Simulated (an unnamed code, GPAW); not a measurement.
# Cs/Ti(0001) in an electric field

How does Cs/Ti(0001) screen a perpendicular field?

Main program and level: GPAW 26.7.0 and the unnamed code; unnamed-code plane waves; slab in vacuum with a dipole correction, relaxation; PAW set soft_1, in the first sound run; inputs show where later runs differ.

**1. The starting structure**

The cell holds 17 atoms: 16 Ti and 1 Cs. Its edges and angles: a = 5.900 Å, b = 5.900 Å, c = 28.912 Å, α = 90.0°, β = 90.0°, γ = 60.0°. Vacuum lies along c.

**2. Relaxation**

Forces are removed first; all later runs use this geometry. The lowest 12 atoms are held at bulk positions and keep their forces.

The input, input.yaml:

```yaml
crystal:
  lattice:
    - [5.9, 0.0, 0.0]
    - [2.95, 5.1095498823, 0.0]
    - [0.0, 0.0, 28.9119650788]
  atoms:
    - { symbol: Ti, position: [0.3333333334, 0.3333333334, 0.311289806] }
    - { symbol: Ti, position: [0.0, 0.0, 0.3923047074] }
    - { symbol: Ti, position: [0.3333333334, 0.3333333334, 0.4733196088] }
    - { symbol: Ti, position: [0.0, 0.0, 0.5543345102] }
    - { symbol: Ti, position: [0.3333333334, 0.8333333333, 0.311289806] }
    - { symbol: Ti, position: [0.0, 0.5, 0.3923047074] }
    - { symbol: Ti, position: [0.3333333334, 0.8333333333, 0.4733196088] }
    - { symbol: Ti, position: [0.0, 0.5, 0.5543345102] }
    - { symbol: Ti, position: [0.8333333334, 0.3333333334, 0.311289806] }
    - { symbol: Ti, position: [0.5, 0.0, 0.3923047074] }
    - { symbol: Ti, position: [0.8333333334, 0.3333333334, 0.4733196088] }
    - { symbol: Ti, position: [0.5, 0.0, 0.5543345102] }
    - { symbol: Ti, position: [0.8333333334, 0.8333333333, 0.311289806] }
    - { symbol: Ti, position: [0.5, 0.5, 0.3923047074] }
    - { symbol: Ti, position: [0.8333333334, 0.8333333333, 0.4733196088] }
    - { symbol: Ti, position: [0.5, 0.5, 0.5543345102] }
    - { symbol: Cs, position: [0.3333333333, 0.3333333333, 0.688710194] }
kpoints:
  mp_grid: { grid: [6, 6, 1] }
hamiltonian:
  xc: pbe
  pseudopotentials: { kind: paw, paw: { folder: soft_1 } }
scf:
  occupations: { method: fermi_dirac, width: 0.1 }
efield:
  axis: 3
  dipole_correction: true
  ramp_width: 0.05
relax:
  f_tol: 0.02
  max_steps: 60
  constraints: [{ sites: [0, 1, 2, 4, 5, 6, 8, 9, 10, 12, 13, 14] }]
output:
  write_potential: true
  write_density: true
  volumetric_format: npy
```

The run is started by

```bash
$ dft run input.yaml --threads 4 --pin off --max-ram 8192MiB --backend cpu --events-out ev --progress --plain --runs-dir out
```

Numbers of over 12 decimals in the logs are rounded to 6 here.

Log:

```text
Engine: dft, aarch64-unknown-linux-gnu
Pseudopotentials: kind: paw
Pseudopotential: Ti, paw, valence charge 12, recommended cutoff 420 eV (normal), soft_1/Ti.paw
Pseudopotential: Cs, paw, valence charge 9, recommended cutoff 420 eV (normal), soft_1/Cs.paw
Functional definition: PBE
  parameter kappa = 0.804
  parameter beta = 0.066725
  exchange = pbe_x(kappa = kappa, mu = beta*pi^2/3)
  correlation = pbe_c(beta = beta)
Crystal: 17 atoms, lattice volume = 871.590 Å³
Basis set: ecut = 420 eV, 16825 PW (Γ), exchange–correlation on 80×80×400 points (8 copies of the dense FFT grid, shifted against one another)
Bands: 121, of which v1, the nominal top of the filled ones, is band 101 counted from 1 (100 counted from 0)
Symmetry: 6 space group operations
Space group: P3m1 (ITA 156), of the structure as read, at distance tolerance 9.6e-5 Å
k-points: 7 of 36 (time reversal used)
Non-local potential: Ti, projectors of the file, l = 0: 3, l = 1: 2, l = 2: 3, l = 3: 1
Non-local potential: Cs, projectors of the file, l = 0: 3, l = 1: 2, l = 2: 2, l = 3: 2
PAW form: soft (Blöchl's): semilocal exchange-correlation on the pseudo side does not see the compensation charge
PAW one-centre angular grid: Ti, 590 points (default); XC on 64 Gauss nodes
PAW one-centre angular grid: Cs, 194 points (default); XC on 64 Gauss nodes
Initial density: superposition of atomic densities (neutral atoms: chi_scale 0, normalization atom)
Initial wavefunctions: pseudopotential atomic-orbital guess
Functional: x = pbe(κ = 0.804, μ = 0.219515), c = pbe(β = 0.066725)
SCF iter   1: F=—  HF=-45675.499046 eV  |F-HF|=—  |Δ(HF+E_count)|=         —  Δρ=5.27e-2  dr2=3.45e2  ethr=3.10e-3  p=-0.000 e·Å  D=-2.23e-7 V/Å  ΔV_dip=0.00 eV  dr2_dipole=3.58e0  V_vac-E_F(+/−)=7.78/7.78 eV  ⟨swp⟩=9.7  Hψ=3748  notcnv=0
efield: sawtooth ramp at fractional position 0.9750 (placed from the atoms, in the widest stretch of the axis that holds none; the zero of the levels goes with the place), width 0.0500; the density the first Hamiltonian is built on has a dipole p = -0.000 e·Å; the dipole correction subtracts the counter field D = -2.23e-7 V/Å, which shifts the + side's vacuum level by +0.00 eV against the − side's; the planar-averaged density in the ramp window peaks in size at 1.3e-6 e/Å³
preconditioner: auto → LDOS  [metal: Δε(μ)=0.028 eV  Ē_g=2.908 eV  σ=0.100 eV  W_gap=0.07  n_scr=126 (ndim 8)  ℏωp=10.6 eV  f_vac=0.534  D(μ)=27.23/eV (n_scr^D=188)  β→1.0]
SCF iter   2: F=—  HF=-45791.189098 eV  |F-HF|=—  |Δ(HF+E_count)|=    1.16e2  Δρ=1.19e-1  dr2=1.33e4  ethr=3.10e-3  p=1.847 e·Å  D=3.83e-1 V/Å  ΔV_dip=-11.09 eV  dr2_dipole=1.37e4  V_vac-E_F(+/−)=-7.22/3.87 eV  ⟨swp⟩=37.9  Hψ=23545  notcnv=2  recentre
SCF iter   3: F=—  HF=-45671.569112 eV  |F-HF|=—  |Δ(HF+E_count)|=    1.20e2  Δρ=4.39e-2  dr2=2.62e2  ethr=3.10e-3  p=0.010 e·Å  D=1.98e-3 V/Å  ΔV_dip=-0.06 eV  dr2_dipole=4.07e0  V_vac-E_F(+/−)=7.56/7.60 eV  ⟨swp⟩=21.6  Hψ=9976  notcnv=1
SCF iter   4: F=—  HF=-45667.432876 eV  |F-HF|=—  |Δ(HF+E_count)|=    4.14e0  Δρ=3.43e-2  dr2=1.69e2  ethr=3.10e-3  p=-0.429 e·Å  D=-8.90e-2 V/Å  ΔV_dip=2.57 eV  dr2_dipole=5.39e0  V_vac-E_F(+/−)=9.33/6.76 eV  ⟨swp⟩=10.3  Hψ=2492  notcnv=0
SCF iter   5: F=—  HF=-45661.774310 eV  |F-HF|=—  |Δ(HF+E_count)|=    5.66e0  Δρ=8.40e-3  dr2=1.54e1  ethr=3.10e-3  p=-0.926 e·Å  D=-1.92e-1 V/Å  ΔV_dip=5.56 eV  dr2_dipole=1.23e1  V_vac-E_F(+/−)=11.01/5.47 eV  ⟨swp⟩=6.4  Hψ=2717  notcnv=0
SCF iter   6: F=—  HF=-45663.176933 eV  |F-HF|=—  |Δ(HF+E_count)|=    1.40e0  Δρ=9.12e-3  dr2=1.08e1  ethr=3.10e-3  p=-2.049 e·Å  D=-4.25e-1 V/Å  ΔV_dip=12.30 eV  dr2_dipole=1.33e1  V_vac-E_F(+/−)=16.15/3.97 eV  ⟨swp⟩=4.1  Hψ=1584  notcnv=0
SCF iter   7: F=—  HF=-45662.593028 eV  |F-HF|=—  |Δ(HF+E_count)|=   5.84e-1  Δρ=5.67e-3  dr2=6.77e0  ethr=3.10e-3  p=-1.775 e·Å  D=-3.68e-1 V/Å  ΔV_dip=10.65 eV  dr2_dipole=9.77e0  V_vac-E_F(+/−)=15.05/4.51 eV  ⟨swp⟩=2.0  Hψ=1134  notcnv=0
SCF iter   8: F=—  HF=-45662.134421 eV  |F-HF|=—  |Δ(HF+E_count)|=   4.59e-1  Δρ=3.55e-3  dr2=5.10e0  ethr=3.10e-3  p=-1.629 e·Å  D=-3.38e-1 V/Å  ΔV_dip=9.78 eV  dr2_dipole=5.26e0  V_vac-E_F(+/−)=14.43/4.77 eV  ⟨swp⟩=2.0  Hψ=1065  notcnv=0
SCF iter   9: F=—  HF=-45661.352946 eV  |F-HF|=—  |Δ(HF+E_count)|=   7.81e-1  Δρ=3.75e-3  dr2=3.89e0  ethr=2.54e-3  p=-1.317 e·Å  D=-2.73e-1 V/Å  ΔV_dip=7.90 eV  dr2_dipole=3.09e0  V_vac-E_F(+/−)=12.61/4.81 eV  ⟨swp⟩=1.6  Hψ=1012  notcnv=0
SCF iter  10: F=—  HF=-45660.668572 eV  |F-HF|=—  |Δ(HF+E_count)|=   6.84e-1  Δρ=5.07e-3  dr2=5.26e0  ethr=1.93e-3  p=-0.958 e·Å  D=-1.99e-1 V/Å  ΔV_dip=5.75 eV  dr2_dipole=9.99e-1  V_vac-E_F(+/−)=10.58/4.92 eV  ⟨swp⟩=2.0  Hψ=1102  notcnv=0
SCF iter  11: F=—  HF=-45659.614035 eV  |F-HF|=—  |Δ(HF+E_count)|=    1.05e0  Δρ=7.65e-3  dr2=6.07e0  ethr=1.93e-3  p=-0.214 e·Å  D=-4.45e-2 V/Å  ΔV_dip=1.29 eV  dr2_dipole=8.16e-2  V_vac-E_F(+/−)=6.06/4.84 eV  ⟨swp⟩=5.4  Hψ=1470  notcnv=0
SCF iter  12: F=—  HF=-45659.437338 eV  |F-HF|=—  |Δ(HF+E_count)|=   1.77e-1  Δρ=5.97e-3  dr2=4.65e0  ethr=1.93e-3  p=0.443 e·Å  D=9.19e-2 V/Å  ΔV_dip=-2.66 eV  dr2_dipole=3.14e0  V_vac-E_F(+/−)=2.10/4.76 eV  ⟨swp⟩=5.7  Hψ=2209  notcnv=0
SCF iter  13: F=—  HF=-45659.844896 eV  |F-HF|=—  |Δ(HF+E_count)|=   4.08e-1  Δρ=3.39e-3  dr2=1.89e0  ethr=1.93e-3  p=-0.360 e·Å  D=-7.48e-2 V/Å  ΔV_dip=2.16 eV  dr2_dipole=1.82e0  V_vac-E_F(+/−)=6.94/4.81 eV  ⟨swp⟩=4.1  Hψ=1560  notcnv=0
SCF iter  14: F=—  HF=-45659.233382 eV  |F-HF|=—  |Δ(HF+E_count)|=   6.12e-1  Δρ=2.25e-3  dr2=4.52e-1  ethr=9.39e-4  p=0.388 e·Å  D=8.06e-2 V/Å  ΔV_dip=-2.33 eV  dr2_dipole=1.87e-1  V_vac-E_F(+/−)=2.36/4.70 eV  ⟨swp⟩=6.7  Hψ=2280  notcnv=0
SCF iter  15: F=—  HF=-45659.392666 eV  |F-HF|=—  |Δ(HF+E_count)|=   1.59e-1  Δρ=3.26e-3  dr2=5.64e0  ethr=2.25e-4  p=0.558 e·Å  D=1.16e-1 V/Å  ΔV_dip=-3.35 eV  dr2_dipole=4.86e0  V_vac-E_F(+/−)=1.29/4.64 eV  ⟨swp⟩=8.1  Hψ=2154  notcnv=0  recentre
SCF iter  16: F=—  HF=-45659.280624 eV  |F-HF|=—  |Δ(HF+E_count)|=   1.12e-1  Δρ=1.03e-3  dr2=2.89e-1  ethr=2.25e-4  p=0.182 e·Å  D=3.77e-2 V/Å  ΔV_dip=-1.09 eV  dr2_dipole=3.17e-1  V_vac-E_F(+/−)=3.45/4.55 eV  ⟨swp⟩=10.0  Hψ=2078  notcnv=0
SCF iter  17: F=—  HF=-45659.243848 eV  |F-HF|=—  |Δ(HF+E_count)|=   3.68e-2  Δρ=8.54e-4  dr2=1.65e-1  ethr=1.44e-4  p=0.268 e·Å  D=5.56e-2 V/Å  ΔV_dip=-1.61 eV  dr2_dipole=1.90e-1  V_vac-E_F(+/−)=2.88/4.50 eV  ⟨swp⟩=3.9  Hψ=1266  notcnv=0
[...]
relax step   3: F+E_penalty+E_count = -45659.43735860 eV  Δ(F+E_penalty+E_count) = -3.530e-2 eV  max|allowed force component| = 3.137e-1 eV/Å  Δτ_max = 0.0960 Å  (5 SCF iters, dr2 threshold 9.15e-6 eV, accepted)
[...]
relax step   4: F+E_penalty+E_count = -45659.48216354 eV  Δ(F+E_penalty+E_count) = -4.480e-2 eV  max|allowed force component| = 9.860e-2 eV/Å  Δτ_max = 0.1951 Å  (5 SCF iters, dr2 threshold 6.61e-5 eV, accepted)
[...]
relax step   5: F+E_penalty+E_count = -45659.48550799 eV  Δ(F+E_penalty+E_count) = -3.344e-3 eV  max|allowed force component| = 4.246e-2 eV/Å  Δτ_max = 0.1039 Å  (6 SCF iters, dr2 threshold 9.61e-7 eV, accepted)
SCF iter   1: F=—  HF=-45659.486325 eV  |F-HF|=—  |Δ(HF+E_count)|=         —  Δρ=3.54e-4  dr2=2.21e-2  ethr=8.05e-5  p=0.469 e·Å  D=9.74e-2 V/Å  ΔV_dip=-2.81 eV  dr2_dipole=9.10e-3  V_vac-E_F(+/−)=1.60/4.41 eV  ⟨swp⟩=2.0  Hψ=1241  notcnv=0
efield: sawtooth ramp at fractional position 0.9750 (handed on by an earlier solve), width 0.0500; the density the first Hamiltonian is built on has a dipole p = 0.469 e·Å; the dipole correction subtracts the counter field D = 9.74e-2 V/Å, which shifts the + side's vacuum level by -2.81 eV against the − side's; the planar-averaged density in the ramp window peaks in size at 3.3e-6 e/Å³
preconditioner: auto → LDOS  [metal: Δε(μ)=0.031 eV  Ē_g=2.859 eV  σ=0.100 eV  W_gap=0.08  n_scr=126 (ndim 8)  ℏωp=10.6 eV  f_vac=0.554  D(μ)=31.02/eV (n_scr^D=256)  β→1.0]
SCF iter   2: F=—  HF=-45659.486296 eV  |F-HF|=—  |Δ(HF+E_count)|=   2.88e-5  Δρ=9.03e-5  dr2=3.23e-4  ethr=1.10e-5  p=0.470 e·Å  D=9.77e-2 V/Å  ΔV_dip=-2.82 eV  dr2_dipole=1.01e-4  V_vac-E_F(+/−)=1.59/4.42 eV  ⟨swp⟩=1.0  Hψ=980  notcnv=0
SCF iter   3: F=—  HF=-45659.486296 eV  |F-HF|=—  |Δ(HF+E_count)|=   7.33e-8  Δρ=3.80e-5  dr2=4.22e-5  ethr=1.61e-7  p=0.469 e·Å  D=9.74e-2 V/Å  ΔV_dip=-2.82 eV  dr2_dipole=1.50e-6  V_vac-E_F(+/−)=1.60/4.42 eV  ⟨swp⟩=2.6  Hψ=1356  notcnv=0
SCF iter   4: F=—  HF=-45659.486105 eV  |F-HF|=—  |Δ(HF+E_count)|=   1.91e-4  Δρ=1.36e-5  dr2=4.57e-6  ethr=2.10e-8  p=0.469 e·Å  D=9.74e-2 V/Å  ΔV_dip=-2.81 eV  dr2_dipole=3.07e-8  V_vac-E_F(+/−)=1.60/4.42 eV  ⟨swp⟩=2.4  Hψ=1356  notcnv=0
SCF iter   5: F=—  HF=-45659.486105 eV  |F-HF|=—  |Δ(HF+E_count)|=   2.95e-7  Δρ=4.81e-6  dr2=4.92e-7  ethr=2.27e-9  p=0.469 e·Å  D=9.73e-2 V/Å  ΔV_dip=-2.81 eV  dr2_dipole=7.13e-8  V_vac-E_F(+/−)=1.60/4.42 eV  ⟨swp⟩=2.6  Hψ=1508  notcnv=0
SCF iter   6: F=-45659.486105 eV  HF=-45659.486105 eV  |F-HF|=6.75e-8  |Δ(HF+E_count)|=   1.17e-7  Δρ=1.67e-6  dr2=9.69e-8  ethr=4.98e-11  p=0.469 e·Å  D=9.74e-2 V/Å  ΔV_dip=-2.81 eV  dr2_dipole=3.65e-8  V_vac-E_F(+/−)=1.60/4.42 eV  ⟨swp⟩=12.1  Hψ=6702  notcnv=0
SCF 6 converged in 6 iterations: F = -45659.486105 eV  dr2 = 9.69e-8
relax step   6: F+E_penalty+E_count = -45659.48610488 eV  Δ(F+E_penalty+E_count) = -5.969e-4 eV  max|allowed force component| = 7.256e-3 eV/Å  Δτ_max = 0.0322 Å  (6 SCF iters, accepted)
NSCF: frozen V_eff on 7 k-points
the band table was solved once a step of the walk had ended and its energy, with any forces and stress, was formed, with the checks that follow a solve (4045 applications of the Hamiltonian). They found nothing against the state; the energy, forces and stress were not computed again (output.eigenvalues in the input reference)
WARN: The output density's exchange-correlation potential varies sharply where the density is thin. Do not read a vacuum level from v_tot or v_xc, or from such a field of the output density. On a cell that repeats whose density bears no net charge and no dipole along the vacuum's axis use v_es (v_loc + v_h of the components); under efield.dipole_correction with no amplitude use v_es + v_field, which holds any externa [...]
SCF converged after 6 iterations
Free energy (F): -45659.486105 eV
Harris-Foulkes:  -45659.486105 eV  (|F-HF|=6.75e-8)
Internal energy: -45658.483015 eV  (E = F + TS)
E sigma→0 (E₀):  -45658.984560 eV
Entropy (-TS):   -1.003090 eV (-59.005 meV/atom)
Fermi energy:    2.888821 eV
Dipole field:    D = 0.097478 V/Å  (p = 0.469522 e·Å, saw-weighted, corrected)
Work function:   Φ+ = 1.6001 eV   Φ− = 4.4184 eV
Levels:          The Fermi level and band energies are counted from a zero that moves with the ramp; work functions are not
--- Per-component energies (eV) ---
  E_band       = -4608.911031
  E_kinetic    = 4630.145401
  E_local      = -266476.557217  (includes V_loc(G=0)·N_el)
  E_nonlocal   = 992.939136
  E_hartree    = 130726.418650
  E_xc         = -2027.435573
  E_vxc        = -2450.392422  (∫ρ·V_xc dr)
  E_paw        = -21735.514329  (= ΣΔE_a)
  E_vpaw       = -2790.473377  (= ΣTr[D̂ρ^β])
  E_aug_tail   = -0.001293  (compensation charges beyond the density's cutoff)
  E_efield     = 0.022884  (sawtooth field / dipole correction)
  E_vefield    = 32.770464  (∫n·V_field dr)
  E_ewald      = 108231.499327
  E_smearing   = -1.003090  (= −TS)
  E_closure    = -0.000000  (closes the sum)
  Σ components = -45659.486105   (vs F -45659.486105, Δ=0.00e0)
--- Forces (eV/Å), atoms counted from 1 ---
  atom   1  Ti     0.00000000    -0.00000000     0.55536459
  atom   2  Ti    -0.00000000     0.00000000    -0.68727622
  atom   3  Ti     0.00000000    -0.00000000     0.00914116
  atom   4  Ti    -0.00000000     0.00000000    -0.00725564
  atom   5  Ti     0.00091297    -0.00052711     0.55215191
  atom   6  Ti    -0.00945427     0.00545843    -0.70903156
  atom   7  Ti    -0.06037314     0.03485645     0.19899539
  atom   8  Ti     0.00021865    -0.00012624     0.00327880
  atom   9  Ti     0.00000000     0.00105421     0.55215191
  atom  10  Ti    -0.00000000    -0.01091685    -0.70903156
  atom  11  Ti     0.00000000    -0.06971290     0.19899539
  atom  12  Ti    -0.00000000     0.00025248     0.00327880
  atom  13  Ti    -0.00091297    -0.00052711     0.55215191
  atom  14  Ti     0.00945427     0.00545843    -0.70903156
  atom  15  Ti     0.06037314     0.03485645     0.19899539
  atom  16  Ti    -0.00021865    -0.00012624     0.00327880
  atom  17  Cs    -0.00000000     0.00000000    -0.00625659
  max |Σ_I F_I| component: 9.91e-5 eV/Å
--- Band table (eV; the first three rows and the last of 7) ---
  k-point 0: bands = [... 97 lower, 2.9690, 3.1954, 3.3162, 3.3238, 3.3287, 3.3287, 3.5311, 3.5522, ... 16 higher]
  k-point 1: bands = [... 97 lower, 2.9497, 3.0511, 3.1751, 3.1834, 3.1868, 3.2420, 3.3605, 3.4349, ... 16 higher]
  k-point 2: bands = [... 97 lower, 2.7660, 2.7902, 2.8952, 2.9018, 2.9522, 2.9823, 3.1390, 3.1479, ... 16 higher]
  k-point 6: bands = [... 97 lower, 2.4817, 2.4837, 2.5829, 2.5829, 2.5951, 2.8328, 2.8583, 2.9690, ... 16 higher]
--- Relaxed structure (6 steps of the walk, 6 accepted, 0 SCFs on fresh bases) ---
  F+E_penalty+E_count = -45659.48610488 eV   max|allowed force component| = 7.256e-3 eV/Å
  atoms:
    - { symbol: Ti, position: [0.333333, 0.333333, 0.311290] }
    - { symbol: Ti, position: [2.7275375343293297e-17, 4.353815782718623e-17, 0.392305] }
    - { symbol: Ti, position: [0.333333, 0.333333, 0.473320] }
    - { symbol: Ti, position: [2.6640934118709207e-17, 4.353815782718623e-17, 0.550836] }
    - { symbol: Ti, position: [0.333333, 0.833333, 0.311290] }
    - { symbol: Ti, position: [5.551115123125783e-17, 0.500000, 0.392305] }
    - { symbol: Ti, position: [0.333333, 0.833333, 0.473320] }
    - { symbol: Ti, position: [0.00169272, 0.499154, 0.548933] }
    - { symbol: Ti, position: [0.833333, 0.333333, 0.311290] }
    - { symbol: Ti, position: [0.5, 4.353815782718623e-17, 0.392305] }
    - { symbol: Ti, position: [0.833333, 0.333333, 0.473320] }
    - { symbol: Ti, position: [0.499154, 0.00169272, 0.548933] }
    - { symbol: Ti, position: [0.833333, 0.833333, 0.311290] }
    - { symbol: Ti, position: [0.5, 0.500000, 0.392305] }
    - { symbol: Ti, position: [0.833333, 0.833333, 0.473320] }
    - { symbol: Ti, position: [0.499154, 0.499154, 0.548933] }
    - { symbol: Cs, position: [0.333333, 0.333333, 0.669429] }
```

Elapsed: 3.2 min, on 4 threads of Arm Neoverse V1, shared host; peak memory 2.4 GiB; 13 min of CPU time.

Relaxation path:

```
step  energy less that of the first step (eV)  largest force component (eV/Å)
   1                                   0.0000                          0.4370
   2                                  -0.1794                          0.3827
   3                                  -0.2147                          0.3137
   4                                  -0.2595                          0.0986
   5                                  -0.2628                          0.0425
   6                                  -0.2634                          0.0073
```

Forces are held to the 6 operations that the run works with; a distortion that breaks them can't arise in this run.

The atoms that moved most (Å):

```
atom      dx      dy      dz  length
Cs17   0.000   0.000  -0.557   0.557
 Ti8   0.007  -0.004  -0.156   0.156
Ti12   0.000   0.009  -0.156   0.156
Ti16  -0.007  -0.004  -0.156   0.156
 Ti4   0.000   0.000  -0.101   0.101
```

This step gave:

| Property | Result |
| --- | --- |
| free energy | -45659.4861 eV |
| smearing term TS | 1.003 eV |
| symmetry operations | 6 |
| upper work function | 1.600 eV |
| lower work function | 4.418 eV |
| dipole along the normal | 0.4695 e·Å |
| dipole field | 0.09748 V/Å |
| vacuum level above | 4.489 eV |
| vacuum level below | 7.307 eV |

The electrostatic potential energy of an electron (with the applied field's), less the Fermi level, planar mean oscillates, so the rows of the table below give means over windows of 1 Å about each position, cut where the curve ends. Its maxima inside the range that stand out by 2 % of the span (Å: eV): 2.5: 4.42, 10.1: -0.228, 12.6: -0.445, 14.7: -1.17, 17.6: 2.86. Its minima: 9.0: -14.1, 11.3: -13.8, 13.7: -13.8, 15.9: -14.0, 19.5: -2.68.

Table of electrostatic potential energy of an electron (with the applied field's), less the Fermi level, planar mean by z; means over each step:

```
z (Å)  electrostatic potential energy of an electron (with the applied field's), less the Fermi level, planar mean (eV)
    0                                                                                                              3.51
    1                                                                                                              4.36
    2                                                                                                              4.42
    3                                                                                                              4.42
    4                                                                                                              4.42
    5                                                                                                              4.41
    6                                                                                                              4.33
    7                                                                                                              3.63
    8                                                                                                             -1.98
    9                                                                                                             -12.4
   10                                                                                                             -2.77
   11                                                                                                             -10.2
   12                                                                                                             -6.45
   13                                                                                                             -6.10
   14                                                                                                             -10.5
   15                                                                                                             -4.34
   16                                                                                                             -12.2
   17                                                                                                            -0.554
   18                                                                                                              2.18
   19                                                                                                             -1.67
   20                                                                                                             -1.60
   21                                                                                                             0.907
   22                                                                                                              1.43
   23                                                                                                              1.55
   24                                                                                                              1.59
   25                                                                                                              1.60
   26                                                                                                              1.60
   27                                                                                                              1.60
   28                                                                                                              1.70
```

(Part 1 of 3 ends here.)

[Logs are printed without paths, hosts, clocks, repeated set-up lines and the standing remarks that a program may print on its own settings, such as how far it seeks lower states.]

[Hosts, paths, dates, database ids (printed as entryN), source tags and the programs' standing remarks are cut or masked in the printed files.]
